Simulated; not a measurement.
# MoSTe/MoSTe (bilayer of trigonal-prismatic sheets): band edges against the vacuum level

Aim: where the band edges of MoSTe/MoSTe (bilayer of trigonal-prismatic sheets) lie below the vacuum, level by level.

Main program and level: unnamed code; density functionals and G0W0, plane waves, PAW, Coulomb interaction cut off across the vacuum.

## 1. The structure

The cell holds 6 atoms: 2 Mo, 2 S and 2 Te. Its edges and angles: a = 3.326 Å, b = 3.326 Å, c = 43.700 Å, α = 90.0°, β = 90.0°, γ = 120.0°. Regions: layer 1 (MoSTe), 3 atoms (1 Mo, 1 S and 1 Te); layer 2 (MoSTe), 3 atoms (1 Mo, 1 S and 1 Te). Vacuum lies along c.

The structure was relaxed with PBE-D3(BJ). In the band run's own cell and settings the largest force is 0.15 eV/Å. The runs that relaxed it are not among those shown. Spin-orbit coupling is left out unless a step names it. The Coulomb interaction is cut off across the vacuum.

## 2. PBE, 6×6×1 mesh

Levels along a band path, at the cheap level, show where the edges lie and whether the meshes to come will hold them.

This step: DFT, PBE, plane waves, PAW; PAW set soft_1.

input.yaml reads:

```yaml
crystal:
  lattice:
    - [3.3255730885, 0.0, 0.0]
    - [-1.6627865443, 2.8800307768, 0.0]
    - [0.0, 0.0, 43.7]
  atoms:
    - { symbol: Mo, position: [0.3333333333, 0.6666666667, 0.4264912392] }
    - { symbol: S, position: [0.6666666667, 0.3333333333, 0.460264441] }
    - { symbol: Te, position: [0.6666666667, 0.3333333333, 0.3827576964] }
    - { symbol: Mo, position: [0.3333333333, 0.6666666667, 0.5735087608] }
    - { symbol: S, position: [0.6666666667, 0.3333333333, 0.539735559] }
    - { symbol: Te, position: [0.6666666667, 0.3333333333, 0.6172423036] }
  periodic: [true, true, false]
kpoints:
  mp_grid: { grid: [6, 6, 1] }
  band_path:
    path:
      - [0, 0, 0]
      - [0.5, 0, 0]
      - [0.3333333333333, 0.3333333333333, 0]
      - [0, 0, 0]
    npoints: 10
hamiltonian:
  xc: pbe
  pseudopotentials: { kind: paw, paw: { folder: soft_1 } }
scf:
  occupations: { method: fermi_dirac, width: 0.02 }
  n_extra_bands: 6
output:
  eigenvalues: true
  forces: true
  stress: true
  write_density: true
  write_potential: true
  elf: true
  volumetric_format: npy
```

The run is started by

```console
> dft run input.yaml --threads 8 --pin off --max-ram 17510MiB --backend cpu --events-out ev --progress --plain --runs-dir out
```

Numbers of over 12 decimals in the logs are rounded to 6 here.

The log of the run:

```text
scf.n_extra_bands = 6 over 36 filled bands (N_el = 72.0): the run solves 42 bands
Engine: dft, aarch64-unknown-linux-gnu
Pseudopotentials: kind: paw
Pseudopotential: Mo, paw, valence charge 14, recommended cutoff 420 eV (normal), soft_1/Mo.paw
Pseudopotential: S, paw, valence charge 6, recommended cutoff 420 eV (normal), soft_1/S.paw
Pseudopotential: Te, paw, valence charge 16, recommended cutoff 420 eV (normal), soft_1/Te.paw
Functional definition: PBE
  parameter kappa = 0.804
  parameter beta = 0.066725
  exchange = pbe_x(kappa = kappa, mu = beta*pi^2/3)
  correlation = pbe_c(beta = beta)
Crystal: 6 atoms, lattice volume = 418.548 Å³
Basis set: ecut = 420 eV, 8295 PW (Γ), exchange–correlation on 48×48×600 points (8 copies of the dense FFT grid, shifted against one another)
Bands: 42, of which v1, the nominal top of the filled ones, is band 36 counted from 1 (35 counted from 0)
Symmetry: 12 space group operations
Space group: P-6m2 (ITA 187), of the structure as read, at distance tolerance 7.5e-5 Å
k-points: 7 of 36 (time reversal used)
Non-local potential: Mo, projectors of the file, l = 0: 3, l = 1: 2, l = 2: 2, l = 3: 1
Non-local potential: S, projectors of the file, l = 0: 2, l = 1: 2, l = 2: 1
Non-local potential: Te, projectors of the file, l = 0: 2, l = 1: 2, l = 2: 2, l = 3: 1
PAW form: soft (Blöchl's): semilocal exchange-correlation on the pseudo side does not see the compensation charge
PAW one-centre angular grid: Mo, 590 points (default); XC on 64 Gauss nodes
PAW one-centre angular grid: S, 110 points (default); XC on 64 Gauss nodes
PAW one-centre angular grid: Te, 590 points (default); XC on 64 Gauss nodes
Initial density: superposition of atomic densities (neutral atoms: chi_scale 0, normalization atom)
Initial wavefunctions: pseudopotential atomic-orbital guess
Functional: x = pbe(κ = 0.804, μ = 0.219515), c = pbe(β = 0.066725)
SCF iter   1: F=—  HF=-25681.604515 eV  |F-HF|=—  |Δ(HF+E_count)|=         —  Δρ=3.70e-2  dr2=1.08e1  ethr=3.10e-3  ⟨swp⟩=16.6  Hψ=2042  notcnv=0
preconditioner: auto → Resta (q_TF=auto, 2.035 Å⁻¹)  ε∞=3.0  [insulator: Δε(μ)=1.065 eV  Ē_g=7.685 eV  σ=0.020 eV  W_gap=1.00  n_scr=28 (ndim 8)  ℏωp=10.9 eV  f_vac=0.667  D(μ)=0.00/eV (n_scr^D=0)  ε∞_Penn≈3.0  vacuum switching on, ρ_ref=4.3e-3 e/Å³]
SCF iter   2: F=—  HF=-25680.207317 eV  |F-HF|=—  |Δ(HF+E_count)|=    1.40e0  Δρ=2.11e-2  dr2=7.69e0  ethr=3.10e-3  ⟨swp⟩=4.4  Hψ=797  notcnv=0  defer=12
preconditioner: auto → LDOS  [insulator: Δε(μ)=0.342 eV  Ē_g=6.862 eV  σ=0.020 eV  W_gap=0.75  n_scr=28 (ndim 8)  ℏωp=10.9 eV  f_vac=0.667  D(μ)=2.10/eV (n_scr^D=12)  ε∞_Penn≈3.5  β→1.0]
SCF iter   3: F=—  HF=-25679.637759 eV  |F-HF|=—  |Δ(HF+E_count)|=   5.70e-1  Δρ=1.05e-2  dr2=2.41e0  ethr=3.10e-3  ⟨swp⟩=4.6  Hψ=667  notcnv=0  defer=5
SCF iter   4: F=—  HF=-25679.346713 eV  |F-HF|=—  |Δ(HF+E_count)|=   2.91e-1  Δρ=4.87e-3  dr2=2.75e-1  ethr=3.10e-3  ⟨swp⟩=3.1  Hψ=442  notcnv=0  defer=7
SCF iter   5: F=—  HF=-25679.360184 eV  |F-HF|=—  |Δ(HF+E_count)|=   1.35e-2  Δρ=2.77e-3  dr2=3.58e-1  ethr=3.82e-4  ⟨swp⟩=4.1  Hψ=610  notcnv=0  defer=11
SCF iter   6: F=—  HF=-25679.332693 eV  |F-HF|=—  |Δ(HF+E_count)|=   2.75e-2  Δρ=8.31e-4  dr2=8.59e-3  ethr=3.82e-4  ⟨swp⟩=3.3  Hψ=401  notcnv=0  defer=8
SCF iter   7: F=—  HF=-25679.331949 eV  |F-HF|=—  |Δ(HF+E_count)|=   7.44e-4  Δρ=5.44e-4  dr2=4.04e-3  ethr=1.19e-5  ⟨swp⟩=4.1  Hψ=800  notcnv=0  defer=8
SCF iter   8: F=—  HF=-25679.331375 eV  |F-HF|=—  |Δ(HF+E_count)|=   5.74e-4  Δρ=2.73e-4  dr2=9.55e-4  ethr=5.61e-6  ⟨swp⟩=2.3  Hψ=441  notcnv=0  defer=8
SCF iter   9: F=—  HF=-25679.331187 eV  |F-HF|=—  |Δ(HF+E_count)|=   1.89e-4  Δρ=8.50e-5  dr2=1.55e-4  ethr=1.33e-6  ⟨swp⟩=3.4  Hψ=627  notcnv=0  defer=8
SCF iter  10: F=—  HF=-25679.331158 eV  |F-HF|=—  |Δ(HF+E_count)|=   2.87e-5  Δρ=1.77e-5  dr2=1.92e-6  ethr=2.15e-7  ⟨swp⟩=3.4  Hψ=628  notcnv=0  defer=8
SCF iter  11: F=—  HF=-25679.330981 eV  |F-HF|=—  |Δ(HF+E_count)|=   1.76e-4  Δρ=4.45e-6  dr2=7.69e-8  ethr=1.39e-10  ⟨swp⟩=24.3  Hψ=3926  notcnv=0
SCF iter  12: F=-25679.330981 eV  HF=-25679.330981 eV  |F-HF|=3.75e-9  |Δ(HF+E_count)|=   6.29e-8  Δρ=1.08e-6  dr2=7.68e-9  ethr=1.07e-10  ⟨swp⟩=11.4  Hψ=2588  notcnv=0
SCF 1 converged in 12 iterations: F = -25679.330981 eV  dr2 = 7.68e-9
[...]
NSCF: frozen V_eff on 31 k-points
SCF converged after 12 iterations
Free energy (F): -25679.330981 eV
Harris-Foulkes:  -25679.330981 eV  (|F-HF|=3.75e-9)
Internal energy: -25679.330981 eV  (E = F + TS)
E sigma→0 (E₀):  -25679.330981 eV
Entropy (-TS):   -0.000000 eV (-0.000 meV/atom)
Fermi energy:    -3.589055 eV
--- Per-component energies (eV) ---
  E_band       = -1894.540487
  E_kinetic    = 1402.713145
  E_local      = -314653.360299  (includes V_loc(G=0)·N_el)
  E_nonlocal   = 499.773200
  E_hartree    = 156399.538158
  E_xc         = -775.714460
  E_vxc        = -809.517075  (∫ρ·V_xc dr)
  E_paw        = -16984.945671  (= ΣΔE_a)
  E_vpaw       = -1133.222005  (= ΣTr[D̂ρ^β])
  E_aug_tail   = 0.000273  (compensation charges beyond the density's cutoff)
  E_ewald      = 148432.664673
  E_smearing   = -0.000000  (= −TS)
  E_closure    = -0.000000  (closes the sum)
  Σ components = -25679.330981   (vs F -25679.330981, Δ=0.00e0)
--- Forces (eV/Å), atoms counted from 1 ---
  atom   1  Mo    -0.00000000     0.00000000    -0.03680230
  atom   2  S      0.00000000     0.00000000     0.02215221
  atom   3  Te    -0.00000000    -0.00000000    -0.14671276
  atom   4  Mo     0.00000000     0.00000000     0.03680230
  atom   5  S      0.00000000     0.00000000    -0.02215221
  atom   6  Te    -0.00000000     0.00000000     0.14671276
  max |Σ_I F_I| component: 5.55e-17 eV/Å
--- 2D stress c σ (N/m, compression-positive) ---
        4.138192       0.000000       0.000000
        0.000000       4.138192       0.000000
        0.000000       0.000000       0.000000
  P = ½ c Tr σ = 4.1382 N/m
--- Band table (eV; the first three rows and the last of 7) ---
  k-point 0: bands = [... 32 lower, -5.3446, -5.3446, -4.8138, -3.8521, -1.8641 (-1.8641°), -1.8641 (-1.8641°), -1.7659, -1.7659, ... 2 higher]
  k-point 1: bands = [... 32 lower, -5.5599, -5.5585, -4.9104, -4.3214, -2.5231, -2.4281, -2.1011, -1.8872, ... 2 higher]
  k-point 2: bands = [... 32 lower, -5.5119, -5.2627, -5.2516, -5.1413, -3.0773, -2.9741, -2.5417, -2.5046, ... 2 higher]
  k-point 6: bands = [... 32 lower, -6.7120, -6.3108, -4.7539, -4.7444, -3.2366, -3.2356, -2.3753, -2.1821, ... 2 higher]
  ° read free of the cell's end (the report's vacuum.weakly_bound_levels)
```

Run time: 6.7 s. Hardware: 8 threads of Arm Neoverse V1, shared host; peak memory 1.3 GiB; 51 s of CPU time.

Numbers from this step:

| Item | Value |
| --- | --- |
| filled bands | 36 |
| gap | 0.5228 eV |
| valence top at | Γ |
| conduction bottom at | k = (0.200, 0.200, 0.000) |
| least direct gap | 1.450 eV |
| cell height | 43.7 Å |
| thickness between outer atoms | 10.25 Å |
| ionisation potential (top face) | 3.852 eV |
| electron affinity (top face) | 3.329 eV |

The gap is indirect, with the least direct gap 0.93 eV higher.

The planar mean of the electrostatic potential energy by height above the sheet's middle:

| height above the sheet's middle (Å) | planar mean of the electrostatic potential energy (eV) |
| --- | --- |
| -9 | -0.00148 |
| -8 | -0.0228 |
| -7 | -0.382 |
| -6 | -6.74 |
| -5 | -12.6 |
| -4 | -9.96 |
| -3 | -19.2 |
| -2 | -12.1 |
| -1 | -3.38 |
| 0 | 1.00 |
| 1 | -3.38 |
| 2 | -12.1 |
| 3 | -19.2 |
| 4 | -9.96 |
| 5 | -12.6 |
| 6 | -6.74 |
| 7 | -0.382 |
| 8 | -0.0228 |
| 9 | -0.00148 |

## 3. HSE06, 6×6×1 mesh

The screened hybrid is the usual rung above semilocal functionals: a quarter of exact exchange, cut off beyond a few ångström.

This step: DFT, HSE06, plane waves, PAW; PAW set soft_1.

input.yaml, as its differences from that of step 2:

```diff
@@ -17,12 +17,13 @@
     path:
-      - [0, 0, 0]
-      - [0.5, 0, 0]
-      - [0.3333333333333, 0.3333333333333, 0]
-      - [0, 0, 0]
-    npoints: 10
+      - [0.0, 0.0, 0.0]
+      - [0.5, 0.0, 0.0]
+      - [0.3333333333, 0.3333333333, 0.0]
+      - [0.2, 0.2, 0.0]
+      - [0.1666666667, 0.1666666667, 0.0]
+    npoints: 1
 hamiltonian:
-  xc: pbe
+  xc: hse06
   pseudopotentials: { kind: paw, paw: { folder: soft_1 } }
 scf:
-  occupations: { method: fermi_dirac, width: 0.02 }
+  occupations: { method: fixed }
   n_extra_bands: 6
@@ -30,7 +31 @@
   eigenvalues: true
-  forces: true
-  stress: true
-  write_density: true
-  write_potential: true
-  elf: true
-  volumetric_format: npy
```

The log of the run:

```text
[...]
davidson cushion auto → on  (no smearing: the cushion is to keep the highest requested band from converging to the state above it; pin scf.eigensolver.cushion to override)
Crystal: 6 atoms, lattice volume = 418.548 Å³
Basis set: ecut = 420 eV, 8295 PW (Γ)
Bands: 42, of which v1, the nominal top of the filled ones, is band 36 counted from 1 (35 counted from 0)
[... 1 set-up line left out ...]
[...]
k-points: 7 of 36 (time reversal used)
[...]
iter 1 solved again at ethr=1.46e-2 eV; its pass at ethr=1.00e-1 eV (dr2=1.05e1 eV) is discarded
[...]
SCF iter  10: F=-25679.332594 eV  HF=-25679.332596 eV  |F-HF|=1.92e-6  |Δ(HF+E_count)|=   2.19e-5  Δρ=2.99e-5  dr2=3.25e-6  ethr=5.86e-7  ⟨swp⟩=4.0  Hψ=812  notcnv=0
SCF 1 stopped early in 10 iterations: F = -25679.332594 eV  dr2 = 3.25e-6
[...]
NSCF: frozen V_eff on 5 k-points
hybrid SCF converged: 2 outer / 12 inner (+10 warm-up), last move |dexx| = 1.42e-6 eV, tail = 1.81e-7 eV
Stability not checked: this state was not tested for a lower state beside it, because the functional holds exact exchange (a hybrid, or Hartree-Fock), whose exchange loop this test does not read (fock_operator; see scf.lower_state_search)
Free energy (F): -25693.122251 eV
Frozen-core exchange: fock
[...]
Internal energy: -25693.122251 eV  (E = F + TS)
E sigma→0 (E₀):  -25693.122251 eV
Fermi energy:    -4.168453 eV
[...]
--- Band table (eV; the first three rows and the last of 7) ---
  k-point 0: bands = [... 32 lower, -5.7931, -5.7931, -5.1886, -4.1685, -1.5104, -1.5104, -1.4089, -1.4089, ... 2 higher]
  k-point 1: bands = [... 32 lower, -6.0455, -6.0440, -5.3334, -4.6986, -2.2936, -2.1915, -1.7570, -1.5770, ... 2 higher]
  k-point 2: bands = [... 32 lower, -6.0022, -5.7328, -5.7217, -5.6164, -2.8867, -2.7800, -2.3207, -2.2836, ... 2 higher]
  k-point 6: bands = [... 32 lower, -7.3792, -6.9591, -5.0805, -5.0683, -3.0989, -3.0980, -2.1116, -1.9131, ... 2 higher]
  the weakly bound empty levels are not read free of the cell's end (exact_exchange)
```

Run time: 88 s. Hardware: 8 threads; peak memory 7.3 GiB; 11 min of CPU time.

This step gave:

| Item | Value |
| --- | --- |
| gap | 0.9768 eV |
| valence top at | Γ |
| conduction bottom at | k = (0.200, 0.200, 0.000) |
| least direct gap | 1.969 eV |
| cell height | 43.7 Å |
| thickness between outer atoms | 10.25 Å |
| ionisation potential (top face) | 4.168 eV |
| electron affinity (top face) | 3.191 eV |
| exact-exchange fraction | 0.25 |

The gap stands +0.45 eV against PBE.

## 4. G0W0@PBE, 285 bands, 6×6×1 mesh

G0W0 replaces the xc potential by the self-energy, built once from these orbitals. Only a window of levels is corrected, while the sums run over the empty bands that the input names. This step takes PAW set soft_1 files.

This step: G0W0 on PBE, plane waves, PAW; PAW set soft_1.

input.yaml, as its differences from that of step 3:

```diff
@@ -15,12 +15,4 @@
   mp_grid: { grid: [6, 6, 1] }
-  band_path:
-    path:
-      - [0.0, 0.0, 0.0]
-      - [0.5, 0.0, 0.0]
-      - [0.3333333333, 0.3333333333, 0.0]
-      - [0.2, 0.2, 0.0]
-      - [0.1666666667, 0.1666666667, 0.0]
-    npoints: 1
 hamiltonian:
-  xc: hse06
+  xc: pbe
   pseudopotentials: { kind: paw, paw: { folder: soft_1 } }
@@ -28,4 +20,7 @@
   occupations: { method: fixed }
-  n_extra_bands: 6
-output:
-  eigenvalues: true
+gw:
+  n_empty_bands: 249
+  ecut_chi: 41
+  qp_bands: [v2, c2]
+  qp_kpoints: band_edges
+  screening: { model: contour_deformation }
```

The log of the run:

```text
[...]
Crystal: 6 atoms, lattice volume = 418.548 Å³
Basis set: ecut = 420 eV, 8295 PW (Γ)
Bands: 44, of which v1, the nominal top of the filled ones, is band 36 counted from 1 (35 counted from 0)
[... 1 set-up line left out ...]
[...]
k-points: 7 of 36 (time reversal used)
[...]
1    38     -2.4281   -13.0375    -3.4086   -17.2566  0.7290    -1.5913    -1.6176  root
[...]
6    35     -4.7539   -18.3450     0.7807   -17.9806  0.7177    -4.3413    -4.3376  root
     6    36     -4.7445   -18.3560     0.7715   -18.0060  0.7181    -4.3265    -4.3229  root
     6    37     -3.2367   -15.6400    -3.4428   -20.0369  0.7110    -2.2479    -2.2826  root
     6    38     -3.2357   -15.6484    -3.4394   -20.0421  0.7110    -2.2465    -2.2813  root
[key lines of the parts left out:]
SCF converged after 11 iterations
Free energy (F): -25679.331006 eV
Fermi energy:    -3.852141 eV
```

The job ended after 92 s (8 threads; peak memory 4.6 GiB).

Numbers from this step:

```
bands summed                                 : 285
plane waves in the screening matrix          : 255
G0W0 gap on the mesh                         : 0.9413 eV
k of the valence top                         : 0, 0, 0
k of the conduction bottom                   : 0.1667, 0.1667, 0
starting gap on the mesh                     : 0.5629 eV
least direct G0W0 gap on the computed points : 1.893 eV
```

The gap on the mesh goes from 0.56 eV to 0.94 eV, a correction of +0.38 eV. Between the two edge states, bare exchange in place of the xc potential would open the gap by 4.60 eV, and correlation takes back 4.22 eV. The start differs from the 0.52 eV found before because this mesh misses an edge.

## 5. G0W0@PBE, 653 bands, 6×6×1 mesh

Bands and screening cutoff are moved together, since each hides the error of the other.

input.yaml, as its differences from that of step 4:

```diff
@@ -20,5 +20,6 @@
   occupations: { method: fixed }
+  convergence: { dr2_threshold: 1.0e-10 }
 gw:
-  n_empty_bands: 249
-  ecut_chi: 41
+  n_empty_bands: 617
+  ecut_chi: 75.0
   qp_bands: [v2, c2]
```

The log of the run:

```text
[...]
Crystal: 6 atoms, lattice volume = 418.548 Å³
Basis set: ecut = 420 eV, 8295 PW (Γ)
Bands: 44, of which v1, the nominal top of the filled ones, is band 36 counted from 1 (35 counted from 0)
[... 1 set-up line left out ...]
[...]
k-points: 7 of 36 (time reversal used)
[...]
1    38     -2.4280   -13.0375    -3.7365   -17.2566  0.7223    -1.9375    -1.9455  root
[...]
6    35     -4.7539   -18.3451     0.4700   -17.9806  0.7111    -4.6485    -4.6482  root
     6    36     -4.7444   -18.3560     0.4598   -18.0061  0.7115    -4.6348    -4.6345  root
     6    37     -3.2366   -15.6401    -3.7723   -20.0369  0.7026    -2.5990    -2.6120  root
     6    38     -3.2356   -15.6485    -3.7688   -20.0421  0.7026    -2.5978    -2.6108  root
[key lines of the parts left out:]
SCF converged after 14 iterations
Free energy (F): -25679.331006 eV
Fermi energy:    -3.852060 eV
```

It took 8.5 min on 8 threads; peak memory 13 GiB.

Numbers from this step:

| Property | Result |
| --- | --- |
| bands summed | 653 |
| plane waves in the screening matrix | 643 |
| G0W0 gap on the mesh | 0.9860 eV |
| k of the valence top | 0, 0, 0 |
| k of the conduction bottom | 0.1667, 0.1667, 0 |
| starting gap on the mesh | 0.5629 eV |
| least direct G0W0 gap on the computed points | 1.924 eV |

Against the run with 6×6×1 mesh, 249 empty bands, screening to 41 eV, PAW set soft_1 files, the gap moves by +0.04 eV.

## 6. Edges on one scale

Energies in eV below the vacuum level of the top face. Times are wall times on 8 threads of Arm Neoverse V1, shared host, good to a factor of about two.

| level | mesh | ionisation potential | electron affinity | difference | time |
| --- | --- | --- | --- | --- | --- |
| PBE | 6×6×1 | 3.85 | 3.33 | 0.52 | 6.7 s |
| HSE06 | 6×6×1 | 4.17 | 3.19 | 0.98 | 88 s |
| G0W0@PBE, 285 bands | 6×6×1 | 3.45 | 2.51 | 0.94 | 92 s |
| G0W0@PBE, 653 bands | 6×6×1 | 3.79 | 2.81 | 0.99 | 8.5 min |

## 7. Results

| Quantity | Value |
| --- | --- |
| PBE | IP 3.85 eV, EA 3.33 eV |
| HSE06 | IP 4.17 eV, EA 3.19 eV |
| G0W0@PBE, 653 bands (short of the band limit) | IP 3.79 eV, EA 2.81 eV |
| estimated G0W0 limit | IP 4.06 eV, EA 3.04 eV |
| known limits | not at the basis limit; coarse mesh for a sheet; no spin-orbit coupling |

**Reading.** From 285 to 653 bands the ionisation potential grows by +0.34 eV while the gap changes by +0.04 eV. A line in one over the bands estimates limits of 4.06 eV and 3.04 eV. The 6×6×1 mesh misses a band edge: over a band path and the mesh of a run apart the PBE gap is 0.52 eV, so the G0W0 gap over the zone may lie about 0.04 eV below its value on the mesh. Absolute G0W0 levels, the valence edge above all, usually converge more slowly with bands than the gap, and all values hold for this one mesh. The mesh in the plane is coarse for a sheet; gap and any exciton binding can still move on denser ones. The many-body steps are scalar-relativistic: spin-orbit coupling is not in them.

[Paths, hosts, dates, memory and timing lines, banners, echoed tables and standing remarks are left out of the program output.]

[Logs are printed without paths, hosts, clocks, repeated set-up lines and the standing remarks that a program may print on its own settings, such as how far it seeks lower states.]

[Runs of the session that timed out or met a known fault of the program may be left out.]

[Cells called generated may have been cut or substituted from an entry of the Crystallography Open Database or the Materials Project.]

[Hosts, paths, dates, database ids (printed as entryN), source tags and the programs' standing remarks are cut or masked in the printed files.]
